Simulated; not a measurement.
## Quasiparticle gap of MoS2/WS2 (heterobilayer)

Aim: the quasiparticle gap of MoS2/WS2 (heterobilayer), starting from PBEsol.

Calculated with an electronic-structure code; PBEsol, then G0W0 on it, plane waves, PAW.

Most raw output is cut from this account.

In doubt: masses and optical values from hybrid runs of this build are listed as unsure (in some of the runs), which bears on the screening that GW takes from such a start.

## 1. The structure

The cell holds 6 atoms: 1 Mo, 4 S and 1 W. Its edges and angles: a = 3.119 Å, b = 3.119 Å, c = 41.100 Å, α = 90.0°, β = 90.0°, γ = 120.0°. Regions: layer 1 (MoS2), 3 atoms (1 Mo and 2 S); layer 2 (WS2), 3 atoms (1 W and 2 S). Vacuum lies along c.

Structure file:

```cif
data_structure
_symmetry_space_group_name_H-M 'P 1'
_symmetry_Int_Tables_number 1
_cell_length_a 3.1189
_cell_length_b 3.1189
_cell_length_c 41.1000
_cell_angle_alpha 90.000
_cell_angle_beta 90.000
_cell_angle_gamma 120.000
_cell_volume 346.25
loop_
_atom_site_label
_atom_site_type_symbol
_atom_site_fract_x
_atom_site_fract_y
_atom_site_fract_z
_atom_site_occupancy
Mo1 Mo 0.33333 0.66667 0.42893 1
S2 S 0.66667 0.33333 0.46684 1
S3 S 0.66667 0.33333 0.39089 1
W4 W 0.66667 0.33333 0.57083 1
S5 S 0.00000 0.00000 0.60911 1
S6 S 0.00000 0.00000 0.53259 1
```

The structure was relaxed with PBEsol-D3(BJ). The runs that relaxed it are not among those shown. Spin-orbit coupling is left out unless a step names it. The default PAW set here is soft_2. Its files were made with PBE. The Coulomb interaction is cut off across the vacuum.

## 2. Bands along the symmetry lines

Levels along a band path and on the mesh show where this functional puts the band edges.

This step: DFT, PBEsol, plane waves, PAW.

Contents of input.yaml:

```yaml
crystal:
  lattice:
    - [3.1189453554, 0.0, 0.0]
    - [-1.5594726777, 2.7010859108, 0.0]
    - [0.0, 0.0, 41.1]
  atoms:
    - { symbol: Mo, position: [0.3333333333, 0.6666666667, 0.4289280435] }
    - { symbol: S, position: [0.6666666667, 0.3333333333, 0.4668420277] }
    - { symbol: S, position: [0.6666666667, 0.3333333333, 0.3908931614] }
    - { symbol: W, position: [0.6666666667, 0.3333333333, 0.5708338838] }
    - { symbol: S, position: [0.0, 0.0, 0.6091068386] }
    - { symbol: S, position: [0.0, 0.0, 0.5325908099] }
  periodic: [true, true, false]
kpoints:
  mp_grid: { grid: [9, 9, 1] }
  band_path:
    path:
      - [0, 0, 0]
      - [0.5, 0, 0]
      - [0.3333333333333, 0.3333333333333, 0]
      - [0, 0, 0]
    npoints: 10
hamiltonian:
  xc: pbesol
scf:
  occupations: { method: fermi_dirac, width: 0.02 }
  n_extra_bands: 6
output:
  eigenvalues: true
  write_density: true
  write_potential: true
  elf: true
  volumetric_format: npy
```

Command:

```sh
> dft run input.yaml --threads 3 --pin off --max-ram 92160MiB --backend cuda --events-out ev --progress --plain --runs-dir out --devices 1 --max-vram 13GiB  # rebuilt from the run's record
```

The job ended after 6.6 s (1 × NVIDIA H100 80GB HBM3 (shared by 6 runs) with 3 threads of AMD EPYC 7R13 (Zen 3), shared host; peak memory 1 GiB; 5.3 s of CPU time).

This step gave:

* filled bands: 26
* gap: 1.106 eV
* valence top at: Γ
* conduction bottom at: k = (0.167, 0.167, 0.000)
* least direct gap: 1.815 eV
* cell height: 41.10 Å
* thickness between outer atoms: 8.969 Å
* ionisation potential (top face): 5.090 eV
* electron affinity (top face): 3.985 eV

Over mesh and path the gap is 1.106 eV, from k = Γ to k = (0.167, 0.167, 0.000). The least direct gap found is 1.815 eV, at k = (0.333, 0.333, 0.000). On the 9×9×1 mesh alone the same run gives 1.182 eV, so that mesh misses an edge of PBEsol: 1.182 − 1.106 = +0.076 eV. The program's warnings for this run: xc potential rough in thin density.

The electronic bands at the labelled points (eV, zero at the top of the highest nominally filled band):

```tsv
point	band 23	band 24	band 25	band 26	band 27	band 28	band 29	band 30
Γ	-2.13	-2.05	-1.06	0.00	2.19	2.19	2.42	2.42
halfway	-2.40	-1.90	-1.62	-1.45	1.39	1.75	1.90	2.07
M	-1.81	-1.63	-1.52	-1.38	1.78	2.29	2.50	2.74
halfway	-2.87	-2.59	-1.09	-0.97	1.64	2.13	2.56	2.76
K	-3.14	-2.86	-0.68	-0.63	1.18	1.43	2.27	2.53
halfway	-2.04	-1.69	-1.55	-1.51	1.11	1.51	1.94	2.12
Γ	-2.13	-2.05	-1.06	0.00	2.19	2.19	2.42	2.42
```

Electrostatic potential energy in the ca plane at fractional y = 0.333, with atoms of S and W within 0.2 Å of it. With pseudopotentials it is smooth inside the atoms' cores, unlike the true potential.

Ten even steps from '0' (-48 eV) to '9' (0 eV), each cell a mean:
```
99854578888644689999886312578899999999999999
98411158887211279999984000168999999999999999
98313148886122169999972000058999999999999999
98511158887311379999984000168999999999999999
99865677778755799999887423578899999999999999
99998886557888999998778877887789999999999999
99999876457899999987678888887689999999999999
99988887667888999998788777887789999999999999
```
Columns run along c (16.0 Å, from fractional 0.36 to 0.75 of the cell; values clipped at the 3rd and 97th percentile), rows up along a (3.1 Å). Atoms in or near the plane, at fractional coordinates: S at (0.47, 0.67), S at (0.39, 0.67), W at (0.57, 0.67).

ELF in the ca plane at fractional y = 0.333, with atoms of S and W within 0.2 Å of it. It is the smooth field of the valence electrons, not physical close to the nuclei.

Ten even steps from '0' (0.00) to '9' (0.94), each cell a mean:
```
00000000000000136898886312588887202454245533
00000000000001368997367423774599500122475662
00000000000001479994037523750289600122561373
00000000000001368997577423775699500232366652
00000000000000135788886322578886113565235424
00000000000000001234542232235531026777532246
00000000000000000001221243112110047887643357
00000000000000001345653222246542026777522236
```
Columns run along c (16.0 Å, from fractional 0.22 to 0.60 of the cell), rows up along a (3.1 Å). Atoms in or near the plane, at fractional coordinates: S at (0.47, 0.67), S at (0.39, 0.67), W at (0.57, 0.67).

## 3. G0W0 on the 9×9×1 mesh

G0W0 replaces the xc potential by a self-energy built once from the orbitals of the start. Levels are corrected in the window of bands that the input names, at points of the mesh.

This step: G0W0 on PBEsol, plane waves, PAW.

input.yaml, the sections that differ from step 2:

```yaml
kpoints:
  mp_grid: { grid: [9, 9, 1] }
scf:
  occupations: { method: fixed }
  convergence: { dr2_threshold: 1.0e-10 }
gw:
  n_empty_bands: 671
  ecut_chi: 90.0
  qp_bands: [v2, c2]
  qp_kpoints: band_edges
  screening: { model: contour_deformation }
# crystal, hamiltonian: as in step 2
# output: removed
```

Wall time 80 s (1 × NVIDIA H100 80GB HBM3 (shared by 6 runs) with 3 threads); peak memory 3.2 GiB; 2.2 min of CPU time.

This step gave:

```yaml
bands_summed: 697
plane_waves_in_the_screening_matrix: 717
q_points_in_the_mesh: 81
g0w0_gap_over_the_corrected_points: 1.803 eV
k_of_the_valence_top: 0, 0, 0
k_of_the_conduction_bottom: 0.1111, 0.2222, 0
starting_gap_on_the_mesh: 1.182 eV
z_at_the_valence_top: 0.7454
z_at_the_conduction_bottom: 0.7471
least_direct_g0w0_gap_over_the_corrected_points: 2.485 eV
```

Over 10 of 12 irreducible mesh points the G0W0 gap is 1.803 eV, from k = Γ to k = (0.111, 0.222, 0.000). The PBEsol gap of this run on the mesh is 1.182 eV. Other states bound it: the two that bound the G0W0 gap lie 1.185 eV apart in PBEsol, so state for state the correction is 1.803 − 1.185 = +0.618 eV, while gap against gap it is 1.803 − 1.182 = +0.621 eV.

Labels follow the order of the start: v1 is the top filled band, c1 the lowest empty one; levels that stay degenerate share a row, the window can cut a multiplet, doubted levels are not marked in this list, bands outside the window were not corrected, and the list may be a part of the corrected levels. The levels before and after the correction (eV, zero at the valence-band top of each column):

```tsv
	conduction bottom	valence top
Kohn-Sham	1.18	0.00
G0W0	1.80	0.00
```

```tsv
	level	occupation	energy (eV)
Kohn-Sham	Γ v2	2	-1.061
Kohn-Sham	Γ v1	2	0.000
Kohn-Sham	Γ c1-c2	0	2.191
Kohn-Sham	(0.111 0.222 0) v2	2	-1.593
Kohn-Sham	(0.111 0.222 0) v1	2	-1.544
Kohn-Sham	(0.111 0.222 0) c1	0	1.185
Kohn-Sham	(0.111 0.222 0) c2	0	1.565
G0W0	Γ v2	2	-1.109
G0W0	Γ v1	2	0.000
G0W0	Γ c1-c2	0	2.882
G0W0	(0.111 0.222 0) v2	2	-1.664
G0W0	(0.111 0.222 0) v1	2	-1.493
G0W0	(0.111 0.222 0) c1	0	1.803
G0W0	(0.111 0.222 0) c2	0	2.242
```

The parts of the quasiparticle energy for the two states that bound the G0W0 gap, in eV on the run's own scale (QP = start + Σx + Σc − Vxc, with Σc at the quasiparticle energy):

```tsv
edge	k	band	start	Σx	Σc	Vxc	Z	QP
valence top	Γ	26	−5.174	−19.302	0.611	−18.622	0.745	−5.244
conduction bottom	(0.111, 0.222, 0.000)	27	−3.989	−13.555	−3.706	−17.810	0.747	−3.440
```

## 4. Spin-orbit coupling in PBEsol

This run has two-component orbitals with spin-orbit coupling.

This step: DFT, PBEsol with spin-orbit coupling, plane waves, PAW.

input.yaml, the sections that differ from step 3:

```yaml
kpoints:
  mp_grid: { grid: [9, 9, 1] }
  band_path:
    path:
      - [0.0, 0.0, 0.0]
      - [0.5, 0.0, 0.0]
      - [0.3333333333, 0.3333333333, 0.0]
      - [0.1666666667, 0.1666666667, 0.0]
    npoints: 1
scf:
  occupations: { method: fermi_dirac, width: 0.02 }
  n_extra_bands: 12
magnetization:
  noncollinear: true
  spin_orbit: true
output:
  eigenvalues: true
# crystal, hamiltonian: as in step 3
# gw: removed
```

The job ended after 4.7 s (1 × NVIDIA H100 80GB HBM3 (shared by 6 runs) with 3 threads; peak memory 1.1 GiB; 8.5 s of CPU time).

Numbers from this step:

* gap: 1.029 eV
* valence top at: Γ
* conduction bottom at: k = (0.167, 0.167, 0.000)
* least direct gap: 1.601 eV
* cell height: 41.10 Å
* thickness between outer atoms: 8.969 Å
* ionisation potential (top face): 5.080 eV
* electron affinity (top face): 4.050 eV

Over mesh and listed points the gap is 1.029 eV, from k = Γ to k = (0.167, 0.167, 0.000). The least direct gap found is 1.601 eV, at k = (0.333, 0.333, 0.000). On the 9×9×1 mesh alone the same run gives 1.114 eV, so that mesh misses an edge of PBEsol+SOC: 1.114 − 1.029 = +0.085 eV. PBEsol+SOC against PBEsol: 1.029 − 1.106 = −0.077 eV, with the same mesh, set of files (read in its fully relativistic form for the spin-orbit run) and cutoff, and both edges at the same k points. The spin-orbit run sees mesh and listed points alone, so its gap is an upper bound: the coupling can move an edge off these points, the more so as this crystal has no centre of inversion, and the change over the zone, its sign included where it is small, is not known.

## 5. The runs together

Each gap is the least one over the points named; times are wall times on shared hosts, not benchmarks. A G0W0 time includes the run's own self-consistent start. Runs with listed points see these and the mesh alone, so an edge that moves elsewhere is missed. Rows marked * are further runs, not shown as steps, whose inputs differ from the G0W0 step on the same start in the columns given; solver thresholds can differ too.

```tsv
level	mesh	files, cutoff	bands summed, screening	points	gap (eV)	valence top	conduction bottom	least direct gap (eV)	time
PBEsol	9×9×1	soft_2 PAW, 420 eV	-	mesh and path	1.106	Γ	(0.167, 0.167, 0.000)	1.815	6.6 s
PBEsol+SOC	9×9×1	soft_2 PAW, 420 eV	-	mesh and listed points	1.029	Γ	(0.167, 0.167, 0.000)	1.601	4.7 s
G0W0@PBEsol*	9×9×1	soft_2 PAW, 420 eV	303, 50 eV	10 of 12 irreducible mesh points	1.743	Γ	(0.111, 0.222, 0.000)	2.499	32 s
G0W0@PBEsol	9×9×1	soft_2 PAW, 420 eV	697, 90 eV	10 of 12 irreducible mesh points	1.803	Γ	(0.111, 0.222, 0.000)	2.485	80 s
```

## 6. Results

- PBEsol gap over mesh and path: 1.106 eV, from k = Γ to k = (0.167, 0.167, 0.000)
- G0W0@PBEsol gap over 10 of 12 irreducible mesh points: 1.803 eV, from k = Γ to k = (0.111, 0.222, 0.000)
- PBEsol+SOC gap over mesh and listed points: 1.029 eV
- GW settings: 9×9×1 mesh, 671 empty bands, screening to 90 eV
- known limits: finite bands, screening cutoff and k mesh; no spin-orbit coupling in G0W0

**Reading.** Over 10 of 12 irreducible mesh points the G0W0 gap is 1.803 eV, from k = Γ to k = (0.111, 0.222, 0.000). The PBEsol gap of this run on the mesh is 1.182 eV. Other states bound it: the two that bound the G0W0 gap lie 1.185 eV apart in PBEsol, so state for state the correction is 1.803 − 1.185 = +0.618 eV, while gap against gap it is 1.803 − 1.182 = +0.621 eV. The valence state moves by −5.244 − (−5.174) = −0.070 eV and the conduction state by −3.440 − (−3.989) = +0.549 eV, on the run's own scale; with 303 bands the edge states move by +0.262 and +0.820 eV, so the split between the edges depends on the bands and cutoff. Over mesh and path, PBEsol puts the conduction bottom at k = (0.167, 0.167, 0.000), where no G0W0 correction was computed. The G0W0 gap over the whole zone is therefore not known from this run; at its settings it can only be equal to or under the 1.803 eV found, and no correction is carried over from another point. For the start itself the gap is 1.106 eV over mesh and path and 1.182 eV on the mesh of the G0W0 run. From 303 bands and 50 eV to 697 bands and 90 eV the gap moves by 1.803 − 1.743 = +0.060 eV; bands and screening cutoff rise together, so their parts are not told apart. Two runs can't test a law of convergence, so the limit is not known. G0W0 on other starts in this series, not shown as steps and not all at these settings: 2.008 eV on HSE06 (9×9×1, soft_2 PAW, 337 bands, 54 eV). PBEsol+SOC against PBEsol: 1.029 − 1.106 = −0.077 eV, with the same mesh, set of files (read in its fully relativistic form for the spin-orbit run) and cutoff, and both edges at the same k points. The spin-orbit run sees mesh and listed points alone, so its gap is an upper bound: the coupling can move an edge off these points, the more so as this crystal has no centre of inversion, and the change over the zone, its sign included where it is small, is not known. What spin-orbit coupling does to the G0W0 levels was not computed, so no sum with the G0W0 gap is formed. The G0W0 runs are scalar-relativistic. No pair of G0W0 runs that differ in the mesh alone is shown (9×9×1 is a supercell whose nearest images lie 28 Å apart), so the error from the mesh is not known here. G0W0 is shown with one set of atomic data (soft_2 PAW), so the error from the files is not known here.

[Paths, hosts, dates, memory and timing lines, banners, echoed tables and standing remarks are left out of the program output.]

[Logs are printed without paths, hosts, clocks, repeated set-up lines and the standing remarks that a program may print on its own settings, such as how far it seeks lower states.]

[Runs of the session that timed out or met a known fault of the program may be left out.]

[Cells called generated may have been cut or substituted from an entry of the Crystallography Open Database or the Materials Project.]

[Hosts, paths, dates, database ids (printed as entryN), source tags and the programs' standing remarks are cut or masked in the printed files.]
